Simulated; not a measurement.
# 2H-CrSTe monolayer in a perpendicular field, part 2 of 2

Wanted: the out-of-plane response of the 2H-CrSTe monolayer. A positive field points along +c.

Plane-wave DFT, PBE-D3(BJ), built-in PAW (the session's first sound run).

So far, equivalent conductor thickness p/(ε₀AE) (Å): step 9 (response, atoms held) 5.62.

## (11) Relaxing in the field, field -0.1 V/Å

The opposite sign, again from the field-free geometry; the difference of the two cancels what relaxes without a field.

Contents of input.yaml:

```yaml
crystal:
  lattice:
    - [3.2358179164, 0.0, 0.0]
    - [-1.6179089582, 2.8023005176, 0.0]
    - [0.0, 0.0, 21.1827851295]
  atoms:
    - { symbol: Te, position: [0.3333333333, 0.6666666667, 0.4248733084] }
    - { symbol: Cr, position: [0.0, 0.0, 0.5108385285] }
    - { symbol: S, position: [0.3333333333, 0.6666666667, 0.5751266916] }
kpoints:
  mp_grid: { grid: [12, 12, 1] }
hamiltonian:
  xc: pbe
  dispersion: d3bj
scf:
  occupations: { method: fermi_dirac, width: 0.02585 }
  convergence: { dr2_threshold: 1.0e-10 }
efield:
  axis: 3
  dipole_correction: true
  ramp_position: 0.97
  ramp_width: 0.06
  amplitude: -0.1
relax:
  f_tol: 0.001
  max_steps: 60
output:
  write_potential: true
  write_density: true
  volumetric_format: npy
```

On the command line:

```sh
$ dft run input.yaml --threads 4 --pin off --max-ram 6144MiB --backend cpu --events-out ev --progress --plain --runs-dir out
```

Elapsed: 4.7 s, on 4 threads of Intel Xeon Platinum 8488C (Sapphire Rapids), shared host; peak memory 0.52 GiB; 17 s of CPU time.

Hardly anything moved in the relaxation; the energy changed by under 0.2 meV an atom.

This step gave:

```
dipole along the normal : -0.1099 e·Å
```

The relaxation took 3 steps and lowered the energy by 2.0e-6 eV; the largest force on the free atoms ends at 6.9e-4 eV/Å.

The dipole is -0.110 e·Å, -0.0282 e·Å from its value without field, and the gap on the mesh 0.366 eV.

## (12) Response, atoms relaxed

This step: plane-wave DFT, PBE-D3(BJ), built-in PAW; response to a field along the normal, atoms relaxed.

The same analysis on the two relaxed runs holds the ionic part too; their mesh is coarser, so small differences from the held value can come from that.

Numbers from this step:

```yaml
equivalent_conductor_thickness_p_eps_0ae: 5.627 Å
distance_between_the_outer_atoms: 3.184 Å
```

Dipole of the cell against applied field:

```csv
applied field (V/Å),dipole of the cell (e·Å)
-0.1000,-0.110
0.1000,-0.0535
```

Local field over the applied field, running mean. From the potentials at -0.1 and 0.1 V/Å; running mean over 2.5 Å. The local field over applied field by z:

```csv
z (Å),local field over applied field
4.12,0.998
4.56,0.996
5.00,0.990
5.44,0.976
5.88,0.944
6.33,0.883
6.77,0.784
7.21,0.617
7.65,0.459
8.09,0.325
8.53,0.155
8.97,0.0487
9.41,0.0219
9.86,0.0553
10.30,0.0406
10.89,0.0449
11.33,0.0897
11.77,0.108
12.21,0.169
12.65,0.284
13.09,0.448
13.53,0.609
13.97,0.756
14.42,0.873
14.86,0.943
15.30,0.976
15.74,0.990
16.18,0.996
16.62,0.999
17.06,0.999
```

Electrons, planar mean, per unit field. Table of induced electron density by z:

```csv
z (Å),induced electron density (e/Å³ per V/Å)
4.5,1.5e-5
5.0,4.6e-5
5.5,1.3e-4
6.0,3.5e-4
6.5,8.6e-4
7.0,0.00186
7.5,0.00293
8.0,0.00158
8.5,-0.00621
9.0,6.5e-4
9.5,0.00757
10.0,0.00212
10.5,0.00852
11.0,-0.00611
11.5,-0.00325
12.0,-0.00147
12.5,-0.00130
13.0,-0.00357
13.5,-0.00296
14.0,-0.00141
14.5,-5.6e-4
15.0,-2.0e-4
15.5,-7.2e-5
16.0,-2.4e-5
16.5,-8.0e-6
17.0,-2.6e-6
```

The induced dipole is that of a conductor 5.63 Å thick.

## (13) Same geometry, cutoff 420 eV, functional LDA

This step: plane-wave DFT, LDA, built-in PAW.

The geometry is kept and the functional is LDA; other changes against the main runs: SCF threshold 1.0e-10 → 1.0e-09 eV, k-mesh 18×18×1 → 6×6×1 and no dispersion term, which doesn't act on the electrons.

input.yaml, the sections that differ from step 11:

```yaml
kpoints:
  mp_grid: { grid: [6, 6, 1] }
hamiltonian:
  xc: lda
scf:
  occupations: { method: fermi_dirac, width: 0.02585 }
  convergence: { dr2_threshold: 1.0e-09 }
efield:
  axis: 3
  dipole_correction: true
  ramp_position: 0.97
  ramp_width: 0.06
  amplitude: 0.1
# crystal, output: as in step 11
# relax: removed
```

The job ended after 1.2 s (4 threads; peak memory 0.48 GiB; 4 s of CPU time).

This step gave:

* dipole along the normal: -0.05118 e·Å

The dipole is -0.0512 e·Å.

## (14) Same geometry, cutoff 420 eV, functional LDA (run 2)

The same run in the opposite field.

input.yaml, as its differences from that of step 13:

```diff
@@ -21,3 +21,3 @@
   ramp_width: 0.06
-  amplitude: 0.1
+  amplitude: -0.1
 output:
```

Wall time 1.3 s (4 threads); peak memory 0.48 GiB.

The dipole is -0.108 e·Å.

## (15) Response at this level

This step: plane-wave DFT, LDA, built-in PAW; response to a field along the normal, atoms held.

The two signs of the field give the slope at this level.

This step gave:

```yaml
equivalent_conductor_thickness_p_eps_0ae: 5.623 Å
distance_between_the_outer_atoms: 3.183 Å
```

The induced dipole is that of a conductor 5.62 Å thick.

## (16) Same geometry, cutoff 420 eV, functional PBE

This step: plane-wave DFT, PBE, built-in PAW.

The geometry is kept and the functional is PBE; other changes against the main runs: SCF threshold 1.0e-10 → 1.0e-09 eV, k-mesh 18×18×1 → 6×6×1 and no dispersion term, which doesn't act on the electrons.

input.yaml, as its differences from that of step 14:

```diff
@@ -12,3 +12,3 @@
 hamiltonian:
-  xc: lda
+  xc: pbe
 scf:
@@ -21,3 +21,3 @@
   ramp_width: 0.06
-  amplitude: -0.1
+  amplitude: 0.1
 output:
```

Wall time 1.2 s (4 threads); peak memory 0.47 GiB; 4.1 s of CPU time.

The dipole is -0.0536 e·Å.

## (17) Same geometry, cutoff 420 eV, functional PBE (run 2)

input.yaml, as its differences from that of step 16:

```diff
@@ -21,3 +21,3 @@
   ramp_width: 0.06
-  amplitude: 0.1
+  amplitude: -0.1
 output:
```

Wall time 1.6 s (4 threads); peak memory 0.49 GiB; 5 s of CPU time.

The dipole is -0.110 e·Å.

## (18) Response at this level

This step: plane-wave DFT, PBE, built-in PAW; response to a field along the normal, atoms held.

The induced dipole is that of a conductor 5.62 Å thick.

## (19) Same geometry, cutoff 500 eV, functional r2SCAN

This step: plane-wave DFT, r2SCAN, built-in PAW.

The geometry is kept and the functional is r2SCAN; other changes against the main runs: SCF threshold 1.0e-10 → 1.0e-09 eV, cutoff 420 → 500, k-mesh 18×18×1 → 6×6×1 and no dispersion term, which doesn't act on the electrons.

input.yaml, as its differences from that of step 17:

```diff
@@ -12,3 +12,3 @@
 hamiltonian:
-  xc: pbe
+  xc: r2scan
 scf:
@@ -21,3 +21,3 @@
   ramp_width: 0.06
-  amplitude: -0.1
+  amplitude: 0.1
 output:
```

Elapsed: 3.5 s, on 4 threads; peak memory 0.8 GiB.

The dipole is -0.0585 e·Å.

## (20) Same geometry, cutoff 500 eV, functional r2SCAN (run 2)

input.yaml, as its differences from that of step 19:

```diff
@@ -21,3 +21,3 @@
   ramp_width: 0.06
-  amplitude: 0.1
+  amplitude: -0.1
 output:
```

The job ended after 3.2 s (4 threads; peak memory 0.81 GiB; 12 s of CPU time).

The dipole is -0.114 e·Å.

## (21) Response at this level

This step: plane-wave DFT, r2SCAN, built-in PAW; response to a field along the normal, atoms held.

The induced dipole is that of a conductor 5.57 Å thick.

## (22) Same geometry, cutoff 420 eV, functional HSE06

This step: plane-wave DFT, HSE06, built-in PAW.

The geometry is kept and the functional is HSE06; other changes against the main runs: SCF threshold 1.0e-10 → 1.0e-09 eV, k-mesh 18×18×1 → 6×6×1 and no dispersion term, which doesn't act on the electrons.

input.yaml, as its differences from that of step 20:

```diff
@@ -12,3 +12,3 @@
 hamiltonian:
-  xc: r2scan
+  xc: hse06
 scf:
@@ -21,3 +21,3 @@
   ramp_width: 0.06
-  amplitude: -0.1
+  amplitude: 0.1
 output:
```

It took 17 s on 4 threads; peak memory 2.3 GiB.

The dipole is -0.0637 e·Å.

## (23) Same geometry, cutoff 420 eV, functional HSE06 (run 2)

input.yaml, as its differences from that of step 22:

```diff
@@ -21,3 +21,3 @@
   ramp_width: 0.06
-  amplitude: 0.1
+  amplitude: -0.1
 output:
```

It took 17 s on 4 threads; peak memory 2.3 GiB; 63 s of CPU time.

The dipole is -0.120 e·Å.

## (24) Comparing the runs

Times are for 4 threads of Intel Xeon Platinum 8488C (Sapphire Rapids), shared host. Results by setting:

```
no.  functional     field  dipole along the normal (e·Å)   time  memory (GiB)
  1         lda   0.1 V/Å                       -0.05118  1.2 s          0.48
  2         lda  -0.1 V/Å                        -0.1075  1.3 s          0.48
  3         pbe   0.1 V/Å                       -0.05359  1.2 s          0.47
  4         pbe  -0.1 V/Å                        -0.1099  1.6 s          0.49
  5      r2scan   0.1 V/Å                       -0.05853  3.5 s          0.80
  6      r2scan  -0.1 V/Å                        -0.1144  3.2 s          0.81
  7       hse06   0.1 V/Å                       -0.06371   17 s           2.3
  8       hse06  -0.1 V/Å                        -0.1196   17 s           2.3
```

## (25) Response at this level

This step: plane-wave DFT, HSE06, built-in PAW; response to a field along the normal, atoms held.

The induced dipole is that of a conductor 5.58 Å thick.

## (26) The same run with other settings

This step: plane-wave DFT, PBE-D3(BJ), built-in PAW.

A run with a changed input: it repeats the earlier run at 0.03 V/Å with scf.occupations.method from fermi_dirac to gaussian and scf.occupations.width from 0.02585 to 0.025.

input.yaml, the sections that differ from step 23:

```yaml
kpoints:
  mp_grid: { grid: [18, 18, 1] }
  band_path:
    path: [[0, 0, 0], [0.5, 0, 0], [0.33333333, 0.33333333, 0], [0, 0, 0]]
    npoints: 16
hamiltonian:
  xc: pbe
  dispersion: d3bj
scf:
  occupations: { method: gaussian, width: 0.025 }
  convergence: { dr2_threshold: 1.0e-10 }
efield:
  axis: 3
  dipole_correction: true
  ramp_position: 0.97
  ramp_width: 0.06
  amplitude: 0.03
# crystal, output: as in step 23
```

Elapsed: 5.8 s, on 4 threads; peak memory 0.6 GiB.

Numbers from this step:

| Item | Value |
| --- | --- |
| gap on the k-mesh | 0.3516 eV |
| dipole along the normal | -0.07328 e·Å |
| gap along the path | 0.3516 eV |
| smallest direct gap along the path | 0.8044 eV |
| gap, the smaller of path and mesh | 0.3516 eV |

The electronic bands at the labelled points (eV, zero at the Fermi level of the run, which the smearing sets inside the gap):

```csv
point,band 15,band 16,band 17,band 18,band 19,band 20,band 21,band 22
Γ,-2.53,-1.07,-1.07,-0.18,2.13,2.13,3.20,3.52
halfway,-2.56,-2.17,-1.27,-0.70,0.63,1.45,1.61,2.76
M,-2.88,-2.14,-0.97,-0.96,0.53,0.62,2.09,2.65
halfway,-3.34,-2.98,-1.97,-0.64,0.36,0.88,1.58,2.40
K,-3.86,-3.68,-1.94,-0.63,0.18,1.02,1.37,2.75
halfway,-2.96,-2.02,-1.85,-0.64,0.48,0.93,1.48,2.35
Γ,-2.53,-1.07,-1.07,-0.18,2.13,2.13,3.20,3.52
```

```
                               quantity  this run  earlier run  difference
          dipole along the normal (e·Å)  -0.07328     -0.07328     -1.9e-6
                gap along the path (eV)    0.3516       0.3516     -1.7e-5
smallest direct gap along the path (eV)    0.8044       0.8044     -5.0e-6
```

Nothing in the table moves by 0.01 in its unit (for the dipole 0.5 % and 5e-5 e·Å).

## (27) The same run with other settings: efield.ramp_width = 0.04

Another changed input: it repeats the earlier run at 0.03 V/Å with efield.ramp_width from 0.06 to 0.04.

input.yaml, as its differences from that of step 26:

```diff
@@ -18,3 +18,3 @@
 scf:
-  occupations: { method: gaussian, width: 0.025 }
+  occupations: { method: fermi_dirac, width: 0.02585 }
   convergence: { dr2_threshold: 1.0e-10 }
@@ -24,3 +24,3 @@
   ramp_position: 0.97
-  ramp_width: 0.06
+  ramp_width: 0.04
   amplitude: 0.03
```

The job ended after 5.7 s (4 threads; peak memory 0.61 GiB).

The electronic bands at the labelled points (eV, zero at the Fermi level of the run, which the smearing sets inside the gap):

```
  point  band 15  band 16  band 17  band 18  band 19  band 20  band 21  band 22
      Γ    -2.54    -1.08    -1.08    -0.18     2.12     2.12     3.19     3.52
halfway    -2.57    -2.17    -1.27    -0.71     0.62     1.44     1.61     2.75
      M    -2.89    -2.15    -0.98    -0.97     0.52     0.61     2.08     2.64
halfway    -3.35    -2.99    -1.98    -0.65     0.35     0.87     1.57     2.39
      K    -3.86    -3.69    -1.95    -0.64     0.17     1.01     1.36     2.74
halfway    -2.97    -2.03    -1.86    -0.65     0.47     0.92     1.47     2.34
      Γ    -2.54    -1.08    -1.08    -0.18     2.12     2.12     3.19     3.52
```

```csv
quantity,this run,earlier run,difference
dipole along the normal (e·Å),-0.07328,-0.07328,3.3e-6
gap along the path (eV),0.3516,0.3516,-1.0e-6
smallest direct gap along the path (eV),0.8044,0.8044,1.0e-6
```

Nothing in the table moves by 0.01 in its unit (for the dipole 0.5 % and 5e-5 e·Å).

## (28) Summary of results

* gap without field: 0.355 eV
* ionisation energy, upper face: 5.78 eV
* electron affinity, upper face: 5.42 eV
* step between the vacuum levels: 1.63 eV
* equivalent conductor thickness, atoms held: 5.62 Å
* equivalent conductor thickness, atoms relaxed: 5.63 Å
* equivalent conductor thickness, LDA: 5.62 Å
* equivalent conductor thickness, PBE: 5.62 Å
* equivalent conductor thickness, r2SCAN: 5.57 Å
* equivalent conductor thickness, HSE06: 5.58 Å

The induced dipole equals that of a perfect conductor 5.62 Å thick, while the outer atoms lie 3.18 Å apart; an out-of-plane ε follows only once a thickness t is chosen, by 1 − 1/ε = 5.62 Å / t. The two faces differ: the vacuum level above lies 1.63 eV higher than the one below. The gap goes from 0.35 eV to 0.38 eV at -0.25 V/Å. Across the functionals the thickness runs from 5.57 to 5.62 Å; those runs use a coarser k-mesh, so they are to be compared with each other. Semilocal functionals give gaps that are too small, and excitons are not included. The main runs have no spin polarisation; a magnetic state could lie lower and would change these results. Spin-orbit coupling is left out, which matters for the bands of elements this heavy.

[Logs are printed without paths, hosts, clocks, repeated set-up lines and the standing remarks that a program may print on its own settings, such as how far it seeks lower states.]

[Hosts, paths, dates, database ids (printed as entryN), source tags and the programs' standing remarks are cut or masked in the printed files.]

[Maps of the electrostatic potential energy from the program leave out the sawtooth potential of an applied field or a dipole correction, so their vacuum need not be flat; planar profiles and work functions include it.]
